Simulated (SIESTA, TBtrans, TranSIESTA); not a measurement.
# 1 layer of CaO(001) between Pb(100) leads: electron transport, first of a series, part 3 of 5

Aim: the trend of the conductance over a series that starts from 1 layer of CaO(001) between Pb(100) leads. The current runs along the third cell vector; the first and last atoms are layers of the leads.

SIESTA 5.4.2, TranSIESTA 5.4.2 and TBtrans 5.4.2; PBE, numerical atomic orbitals (DZP), PseudoDojo norm-conserving files converted to PSML; Green functions with half-infinite leads (the session's first sound run).

So far. Step 2 (The electrode): SIESTA lists orbital radii in bohr. The longest on the lead's atoms, 7.64 bohr, is 4.04 Å, so two such orbitals overlap up to 8.09 Å; the nearest atoms of layers two apart are 12.82 Å apart. The projectors of the pseudopotentials let the Hamiltonian reach a little farther than the overlap. Step 3 (Self-consistent junction, 0 V, 15 atoms, case layers 1): The open region is not held to a fixed charge; it ends 3.2e-4 electron over neutrality, which is small.

## Step 4: Transmission at zero bias, 15 atoms, case layers 1

This step: PBE, numerical atomic orbitals (DZP), PseudoDojo norm-conserving files converted to PSML; open system by non-equilibrium Green functions (TBtrans 5.4.2).

T(E) comes from the Green function of the saved Hamiltonian with both leads attached, energy by energy.

The input, TBT.fdf:

```
TS.Voltage 0 eV
%block TBT.k
  14 0 0 0.0
  0 14 0 0.0
  0 0 1 0.0
%endblock TBT.k
%block TBT.Contour.line
  from -1.02 eV to 1.02 eV
  delta 0.04 eV
  method mid-rule
%endblock TBT.Contour.line
TBT.T.Bulk true
TBT.DOS.Gf true
TBT.T.Eig 0
TBT.Elecs.Eta 0.0001 eV
%include DEV.fdf
```

Started as:

```sh
OMP_NUM_THREADS=1 mpirun -n 4 tbtrans TBT.fdf > s0.tbt0.out
```

The program printed:

```text
[set-up: chosen lines alone; mixer, timer, moment and ruler lines and repeats of a warning are left out throughout]
                           *  WELCOME TO TBtrans  *
reinit: Reading from file TBT.fdf
reinit: System Label: DEV
tbt: Number of transport k-points = 100
tbt: Electronic temperature (reference)             =  300.0000 K
tbt: No applied bias
tbt:           >> Electrodes <<
tbt: >> Left
tbt:   Chemical shift                               =    0.000000 eV
tbt:   Electronic temperature                       =  300.000000 K
tbt:   Electrode self-energy imaginary Eta          =  0.1000E-03 eV
tbt: >> Right
tbt:   Chemical shift                               =    0.000000 eV
tbt:   Electronic temperature                       =  300.000000 K
tbt:   Electrode self-energy imaginary Eta          =  0.1000E-03 eV
ts:              >> TBtrans contour <<
 Left principal cell is perfect!
 Right principal cell is perfect!
Region (7): [A]-device
  [ 5 -- 11 ]
  [ 1 -- 4 ]
  [ 5 -- 9 ]
  [ 12 -- 15 ]
  [ 8 -- 11 ]
Region (2): [TRI] device region
tbt: [memory] sum of electrode and sparse: 5.865 MB
tbt: Estimated file size of DEV.TBT.nc: 5.046 MB
[...]
Currents (ensure entire Fermi function window):
Left -> Right, V [V] / I [A]:  0.00000     V /  0.00000     A
Left -> Right, V [V] / P [W]:  0.00000     V /  0.00000     W
```

Run time: 42 s. Hardware: 4 MPI ranks of Intel Xeon at 2.60GHz (Ice Lake), shared host; peak memory 0.2 GiB.

This step gave:

```
transmission at the Fermi level : 0.4922
open channels of the lead       : 1.505
conductance                     : 0.4971 G₀
conductance per area            : 3.04e14 S/m²
```

One spin. The transmission by energy, zero at the Fermi level:

```
energy (eV)  transmission
     -1.000         0.422
     -0.920         0.491
     -0.800         0.513
     -0.720         0.446
     -0.600         0.455
     -0.520         0.459
     -0.440         0.476
     -0.320         0.486
     -0.240         0.491
     -0.160         0.503
     -0.120         0.506
     -0.040         0.505
      0.000         0.492
      0.040         0.496
      0.160         0.514
      0.240         0.451
      0.320         0.435
      0.440         0.404
      0.520         0.416
      0.600         0.447
      0.720         0.449
      0.800         0.445
      0.920         0.421
      1.000         0.431
```

At the mean Fermi level; k in fractions of b1, b2. Transmission by k, the first 40 of 100 rows:

```
      k1       k2    weight         t
 -0.4286        0    0.0102    0.2116
 -0.3571        0    0.0102    0.6452
 -0.2857        0    0.0102    0.6545
 -0.2143        0    0.0102    0.5574
 -0.1429        0    0.0102    0.9935
-0.07143        0    0.0102    0.9871
       0        0  0.005102    0.9808
     0.5        0  0.005102   1.06e-9
 -0.4286  0.07143    0.0102    0.1934
 -0.3571  0.07143    0.0102    0.6523
 -0.2857  0.07143    0.0102    0.6672
 -0.2143  0.07143    0.0102    0.5681
 -0.1429  0.07143    0.0102    0.9998
-0.07143  0.07143    0.0102     0.992
       0  0.07143    0.0102    0.9871
 0.07143  0.07143    0.0102     0.992
  0.1429  0.07143    0.0102    0.9998
  0.2143  0.07143    0.0102    0.5681
  0.2857  0.07143    0.0102    0.6672
  0.3571  0.07143    0.0102    0.6523
  0.4286  0.07143    0.0102    0.1934
     0.5  0.07143    0.0102  7.90e-10
 -0.4286   0.1429    0.0102      0.11
 -0.3571   0.1429    0.0102    0.6915
 -0.2857   0.1429    0.0102    0.7789
 -0.2143   0.1429    0.0102    0.7535
 -0.1429   0.1429    0.0102    0.9751
-0.07143   0.1429    0.0102    0.9998
       0   0.1429    0.0102    0.9935
 0.07143   0.1429    0.0102    0.9998
  0.1429   0.1429    0.0102    0.9751
  0.2143   0.1429    0.0102    0.7535
  0.2857   0.1429    0.0102    0.7789
  0.3571   0.1429    0.0102    0.6915
  0.4286   0.1429    0.0102      0.11
     0.5   0.1429    0.0102  3.65e-10
 -0.4286   0.2143    0.0102   1.90e-9
 -0.3571   0.2143    0.0102    0.8931
 -0.2857   0.2143    0.0102    0.8851
 -0.2143   0.2143    0.0102    0.1108
```

Mulliken DOS an atom, one spin over height of the atomic layer and energy from the Fermi level.

Ten even steps from '_' (0.039 states/eV) to '@' (0.483 states/eV), each cell a mean:
```
****__**++++
****__****++
++##__##++++
**%%__%%****
****__******
++++__++++++
==++__++====
==**__**====
==**__**====
==##__##++==
==**__**====
**@@..@@****
==**__**====
==**__++====
--++__++----
--++__++----
==++__++==--
==++__++====
==++__++====
++**__**++==
==++__++++==
--==__====--
```
Columns: height of the atomic layer (Å) from 11.3 to 24.1; rows upwards: energy from the Fermi level (eV) from -1 to 1.

One spin. Table of open channels of the lead by energy, zero at the Fermi level:

energy (eV), open channels of the lead and a bar from the least value:
```
   -1.000       1.18 
   -0.960       1.18 
   -0.880       1.38 ##########
   -0.840       1.34 ########
   -0.800       1.34 ########
   -0.720       1.32 #######
   -0.680       1.34 ########
   -0.640       1.38 ##########
   -0.560       1.42 ############
   -0.520       1.46 ##############
   -0.440       1.46 ##############
   -0.400       1.48 ###############
   -0.360       1.48 ###############
   -0.280       1.52 #################
   -0.240       1.52 #################
   -0.200       1.50 ################
   -0.120       1.50 ################
   -0.080       1.50 ################
   -0.040       1.50 ################
    0.000       1.50 ################
    0.040       1.50 ################
    0.080       1.50 ################
    0.120       1.46 ##############
    0.200       1.50 ################
    0.240       1.50 ################
    0.280       1.50 ################
    0.360       1.51 ################
    0.400       1.58 ###################
    0.440       1.62 #####################
    0.520       1.64 ######################
    0.560       1.72 ##########################
    0.640       1.76 ############################
    0.680       1.72 ##########################
    0.720       1.80 ##############################
    0.800       1.80 ##############################
    0.840       1.74 ###########################
    0.880       1.74 ###########################
    0.960       1.74 ###########################
    1.000       1.78 #############################
```

One spin; device region. The density of states, device by energy, zero at the Fermi level; read off at these points:

```
energy (eV)  density of states, device (states/eV)
     -1.000                                   1.16
     -0.960                                   1.19
     -0.880                                   1.46
     -0.840                                   1.41
     -0.800                                   1.51
     -0.760                                   1.59
     -0.720                                   1.49
     -0.680                                   1.36
     -0.640                                   1.37
     -0.560                                   1.34
     -0.520                                   1.32
     -0.440                                   1.29
     -0.400                                   1.27
     -0.360                                   1.25
     -0.280                                   1.32
     -0.240                                   1.33
     -0.200                                   1.52
     -0.120                                   1.54
     -0.080                                   1.55
     -0.040                                   2.93
      0.000                                   1.43
      0.040                                   1.42
      0.080                                   1.44
      0.120                                   1.51
      0.160                                   1.83
      0.200                                   1.55
      0.240                                   1.46
      0.280                                   1.43
      0.320                                   1.67
      0.360                                   1.42
      0.400                                   1.42
      0.440                                   1.44
      0.520                                   1.47
      0.560                                   1.63
      0.640                                   1.83
      0.680                                   1.76
      0.720                                   2.16
      0.800                                   1.67
      0.840                                   1.76
      0.880                                   1.68
      0.960                                   1.58
      1.000                                   1.60
```

The conductance is 0.497 G0. By hand: With G0 = 2e²/h = 77.48 µS, G = 0.497 × 77.48 µS = 38.5 µS, a resistance of 26.0 kΩ a cell. Per area that is a resistance of 0.00328 Ω µm², or 2.20 fΩ m² once the contact resistance of the lead's 1.504 channels (thermal mean) is taken off.

## Step 5: The junction at zero bias, 16 atoms, case layers 2

This step: PBE, numerical atomic orbitals (DZP), PseudoDojo norm-conserving files converted to PSML; open system by non-equilibrium Green functions (TranSIESTA 5.4.2).

System of this step: 2 layers of CaO(001) between Pb(100) leads. The cell holds 16 atoms: 12 Pb, 2 O and 2 Ca. Its edges and angles: a = 3.557 Å, b = 3.557 Å, c = 35.215 Å, α = 90.0°, β = 90.0°, γ = 90.0°. Regions: left electrode layer, 4 atoms (4 Pb); scattering region, 8 atoms (4 Pb, 2 O and 2 Ca); right electrode layer, 4 atoms (4 Pb). The structure's axis is c.

Changed here: layers 2.

The input, DEV.fdf:

```
SystemLabel DEV
NumberOfAtoms 16
NumberOfSpecies 3
%block ChemicalSpeciesLabel
  1 82 Pb
  2 8 O
  3 20 Ca
%endblock ChemicalSpeciesLabel
LatticeConstant 1.0 Ang
%block LatticeVectors
  3.556747 0.000000 0.000000
  0.000000 3.556747 0.000000
  0.000000 0.000000 35.215000
%endblock LatticeVectors
AtomicCoordinatesFormat Ang
%block AtomicCoordinatesAndAtomicSpecies
  0.000000 0.000000 1.257500 1
  1.778374 1.778374 3.772500 1
  0.000000 0.000000 6.287500 1
  1.778374 1.778374 8.802500 1
  0.000000 0.000000 11.317500 1
  1.778374 1.778374 13.832500 1
  1.778374 1.778374 16.432500 2
  0.000000 0.000000 16.432500 3
  0.000000 0.000000 18.782500 2
  1.778374 1.778374 18.782500 3
  0.000000 0.000000 21.382500 1
  1.778374 1.778374 23.897500 1
  0.000000 0.000000 26.412500 1
  1.778374 1.778374 28.927500 1
  0.000000 0.000000 31.442500 1
  1.778374 1.778374 33.957500 1
%endblock AtomicCoordinatesAndAtomicSpecies
XC.Functional GGA
XC.Authors PBE
PAO.BasisSize DZP
PAO.EnergyShift 0.01 Ry
PAO.SplitNorm 0.15
Mesh.Cutoff 300 Ry
ElectronicTemperature 300 K
Spin non-polarized
MaxSCFIterations 200
SCF.MustConverge true
SCF.DM.Tolerance 0.002
SCF.H.Tolerance 0.03 eV
TS.SCF.DM.Tolerance 0.0001
TS.SCF.H.Tolerance 2.205e-04 Ry
SCF.Mixer.Method Pulay
SCF.Mixer.Weight 0.05
SCF.Mixer.History 10
WriteMullikenPop 1
%block kgrid.MonkhorstPack
  8 0 0 0.0
  0 8 0 0.0
  0 0 2 0.0
%endblock kgrid.MonkhorstPack
%block TS.Elecs
  Left
  Right
%endblock TS.Elecs
%block TS.Elec.Left
  HS ELEC.TSHS
  DM-init bulk
  chemical-potential Left
  semi-inf-direction -A3
  electrode-position 1
  bulk true
  Eta 0.0001 eV
  Out-of-core true
  tbt.Out-of-core false
%endblock TS.Elec.Left
%block TS.Elec.Right
  HS ELEC.TSHS
  DM-init bulk
  chemical-potential Right
  semi-inf-direction +A3
  electrode-position end -1
  bulk true
  Eta 0.0001 eV
  Out-of-core true
  tbt.Out-of-core false
%endblock TS.Elec.Right
%block TS.ChemPots
  Left
  Right
%endblock TS.ChemPots
%block TS.ChemPot.Left
  mu V/2
  contour.eq
    begin
      C-Left
      T-Left
    end
%endblock TS.ChemPot.Left
%block TS.Contour.C-Left
  part circle
  from -70.0 eV + V/2 to -10 kT + V/2
  points 40
  method g-legendre
%endblock TS.Contour.C-Left
%block TS.Contour.T-Left
  part tail
  from prev to inf
  points 10
  method g-fermi
%endblock TS.Contour.T-Left
%block TS.ChemPot.Right
  mu -V/2
  contour.eq
    begin
      C-Right
      T-Right
    end
%endblock TS.ChemPot.Right
%block TS.Contour.C-Right
  part circle
  from -70.0 eV - V/2 to -10 kT - V/2
  points 40
  method g-legendre
%endblock TS.Contour.C-Right
%block TS.Contour.T-Right
  part tail
  from prev to inf
  points 10
  method g-fermi
%endblock TS.Contour.T-Right
TS.Elecs.Neglect.Principal true
TS.Contours.Eq.Pole 2.5 eV
%block TS.Contours.nEq
  neq
%endblock TS.Contours.nEq
%block TS.Contour.nEq.neq
  part line
  from -|V|/2 - 5 kT to |V|/2 + 5 kT
  delta 0.02 eV
  method mid-rule
%endblock TS.Contour.nEq.neq
Diag.ParallelOverK true
SaveElectrostaticPotential true
DM.UseSaveDM true
SolutionMethod transiesta
TS.Voltage 0 eV
TS.SCF.dQ.Converge false
TS.Contours.nEq.Eta 0.005 eV
```

Started as:

```sh
OMP_NUM_THREADS=1 mpirun -n 4 siesta DEV.fdf > s1.scf0.out
```

The program printed:

```text
[...]
initatomlists: Number of atoms, orbitals, and projectors:     16   260   278
siesta: k-grid: Number of k-points = 77
ts: Voltage                                         =    0.0000 Volts
Attempting to read DM, EDM from TSDE file... Failed...
Attempting to read DM from file... Failed...
InitMesh: MESH = 40 x 40 x 384 = 614400
[...]
iscf     Eharris(eV)        E_KS(eV)     FreeEng(eV)     dDmax    Ef(eV) dHmax(eV)
[...]
ts-scf:   29   -30335.464701   -30335.463898   -30335.463898  0.000674 -3.498649  0.030418
[...]
ts-scf:   31   -30335.479365   -30335.478312   -30335.478312  0.000102 -3.498649  0.004746
ts-q:    87.248    55.251     0.753    55.251     0.753  0.530E-02
ts-scf:   32   -30335.484662   -30335.481472   -30335.481472  0.000028 -3.498649  0.001595
[...]
SCF Convergence by DM+H criterion
max |DM_out - DM_in|         :     0.0000280968
max |H_out - H_in|      (eV) :     0.0015947429
     Q(TS) - Q(dev)          :     0.0052995196
SCF cycle converged after 32 iterations
Total charge                  [Q]  :    200.00530
Excess charge                [dQ]  :  5.29952E-03
siesta:         Total =  -25980.855293
siesta:         Fermi =      -3.498649
Job completed
```

Run time: 3.1 min. Hardware: 4 MPI ranks; peak memory 1.2 GiB.

The open region is not held to a fixed charge; it ends 0.0053 electron over neutrality, which is small. The largest force on an atom between the electrode layers and over 3 Å from them is 1.1 eV/Å, so this geometry lies well off its minimum at this level.

## Step 6: T(E) at 0 V, 16 atoms, case layers 2

This step: PBE, numerical atomic orbitals (DZP), PseudoDojo norm-conserving files converted to PSML; open system by non-equilibrium Green functions (TBtrans 5.4.2).

TBT.fdf is that of step 4.

Started as:

```sh
OMP_NUM_THREADS=1 mpirun -n 4 tbtrans TBT.fdf > s1.tbt0.out
```

The program printed:

```text
[set-up: chosen lines alone; mixer, timer, moment and ruler lines and repeats of a warning are left out throughout]
                           *  WELCOME TO TBtrans  *
reinit: Reading from file TBT.fdf
reinit: System Label: DEV
tbt: Number of transport k-points = 100
tbt: Electronic temperature (reference)             =  300.0000 K
tbt: No applied bias
tbt:           >> Electrodes <<
tbt: >> Left
tbt:   Chemical shift                               =    0.000000 eV
tbt:   Electronic temperature                       =  300.000000 K
[...]
tbt:   Chemical shift                               =    0.000000 eV
tbt:   Electronic temperature                       =  300.000000 K
tbt:   Electrode self-energy imaginary Eta          =  0.1000E-03 eV
ts:              >> TBtrans contour <<
 Left principal cell is perfect!
 Right principal cell is perfect!
Region (8): [A]-device
  [ 5 -- 12 ]
  [ 1 -- 4 ]
  [ 13 -- 16 ]
  [ 8 -- 12 ]
Region (3): [TRI] device region
tbt: [memory] sum of electrode and sparse: 5.820 MB
tbt: Estimated file size of DEV.TBT.nc: 5.124 MB
[...]
Currents (ensure entire Fermi function window):
Left -> Right, V [V] / I [A]:  0.00000     V /  0.00000     A
Left -> Right, V [V] / P [W]:  0.00000     V /  0.00000     W
```

Elapsed: 41 s, on 4 MPI ranks; peak memory 0.2 GiB.

One spin. Table of transmission by energy, zero at the Fermi level:

```
energy (eV)  transmission
     -1.000        0.0926
     -0.960        0.0982
     -0.880         0.103
     -0.840        0.0999
     -0.800        0.0957
     -0.720        0.0888
     -0.680        0.0861
     -0.640        0.0817
     -0.560        0.0786
     -0.520        0.0844
     -0.440        0.0938
     -0.400        0.0974
     -0.360        0.0999
     -0.280         0.102
     -0.240         0.105
     -0.200         0.120
     -0.120         0.120
     -0.080         0.105
     -0.040         0.102
      0.000        0.0976
      0.040        0.0916
      0.080        0.0844
      0.120        0.0778
      0.200         0.101
      0.240        0.0700
      0.280        0.0658
      0.360        0.0631
      0.400        0.0645
      0.440        0.0664
      0.520        0.0673
      0.560        0.0649
      0.640        0.0598
      0.680        0.0580
      0.720        0.0567
      0.800        0.0632
      0.840        0.0551
      0.880        0.0559
      0.960        0.0595
      1.000        0.0634
```

The conductance is 0.0967 G0, 0.19 times that of the case layers 1. The thermopower is positive, since T(E) falls through the Fermi level. Per area that is a resistance of 0.0169 Ω µm², or 15.8 fΩ m² once the contact resistance of the lead's 1.504 channels (thermal mean) is taken off.

## Step 7: The junction at zero bias, 19 atoms, case layers 3

This step: PBE, numerical atomic orbitals (DZP), PseudoDojo norm-conserving files converted to PSML; open system by non-equilibrium Green functions (TranSIESTA 5.4.2).

System of this step: 3 layers of CaO(001) between Pb(100) leads. The cell holds 19 atoms: 13 Pb, 3 O and 3 Ca. Cell: a = 3.557 Å, b = 3.557 Å, c = 40.080 Å, α = 90.0°, β = 90.0°, γ = 90.0°. Regions: left electrode layer, 4 atoms (4 Pb); scattering region, 11 atoms (5 Pb, 3 O and 3 Ca); right electrode layer, 4 atoms (4 Pb). The structure's axis is c.

Changed here: layers 3.

DEV.fdf: that of step 5 with these lines changed.

```diff
@@ -1,3 +1,3 @@
 SystemLabel DEV
-NumberOfAtoms 16
+NumberOfAtoms 19
 NumberOfSpecies 3
@@ -12,3 +12,3 @@
   0.000000 3.556747 0.000000
-  0.000000 0.000000 35.215000
+  0.000000 0.000000 40.080000
 %endblock LatticeVectors
@@ -26,8 +26,11 @@
   1.778374 1.778374 18.782500 3
-  0.000000 0.000000 21.382500 1
-  1.778374 1.778374 23.897500 1
-  0.000000 0.000000 26.412500 1
-  1.778374 1.778374 28.927500 1
-  0.000000 0.000000 31.442500 1
-  1.778374 1.778374 33.957500 1
+  1.778374 1.778374 21.132500 2
+  0.000000 0.000000 21.132500 3
+  1.778374 1.778374 23.732500 1
+  0.000000 0.000000 26.247500 1
+  1.778374 1.778374 28.762500 1
+  0.000000 0.000000 31.277500 1
+  1.778374 1.778374 33.792500 1
+  0.000000 0.000000 36.307500 1
+  1.778374 1.778374 38.822500 1
 %endblock AtomicCoordinatesAndAtomicSpecies
```

Started as:

```sh
OMP_NUM_THREADS=1 mpirun -n 4 siesta DEV.fdf > s2.scf0.out
```

The program printed:

```text
[...]
initatomlists: Number of atoms, orbitals, and projectors:     19   300   327
siesta: k-grid: Number of k-points = 77
ts: Voltage                                         =    0.0000 Volts
Attempting to read DM, EDM from TSDE file... Failed...
Attempting to read DM from file... Failed...
InitMesh: MESH = 40 x 40 x 432 = 691200
[...]
iscf     Eharris(eV)        E_KS(eV)     FreeEng(eV)     dDmax    Ef(eV) dHmax(eV)
[...]
ts-scf:   41   -33754.322019   -33754.315230   -33754.315230  0.000185 -3.534543  0.008997
[...]
ts-scf:   43   -33754.322711   -33754.319731   -33754.319731  0.000147 -3.534543  0.007765
ts-q:   117.269    55.251     0.753    55.251     0.729  0.295E-02
ts-scf:   44   -33754.325611   -33754.322668   -33754.322668  0.000082 -3.534543  0.002451
[...]
SCF Convergence by DM+H criterion
max |DM_out - DM_in|         :     0.0000823736
max |H_out - H_in|      (eV) :     0.0024507130
     Q(TS) - Q(dev)          :     0.0029495536
SCF cycle converged after 44 iterations
Total charge                  [Q]  :    230.00295
Excess charge                [dQ]  :  2.94955E-03
siesta:         Total =  -29399.696490
siesta:         Fermi =      -3.534543
Job completed
```

Run time: 4.5 min. Hardware: 4 MPI ranks; peak memory 1.2 GiB.

The open region is not held to a fixed charge; it ends 0.0029 electron over neutrality, which is small. The largest force on an atom between the electrode layers and over 3 Å from them is 1.1 eV/Å, so this geometry lies well off its minimum at this level.

(Part 3 of 5 ends here.)

[Logs are printed without paths, hosts, clocks, repeated set-up lines and the standing remarks that a program may print on its own settings, such as how far it seeks lower states.]

[Hosts, paths, dates, database ids (printed as entryN), source tags and the programs' standing remarks are cut or masked in the printed files.]

[The hand estimate by Mott's formula is printed only where it lies within 25 % of the full integral.]
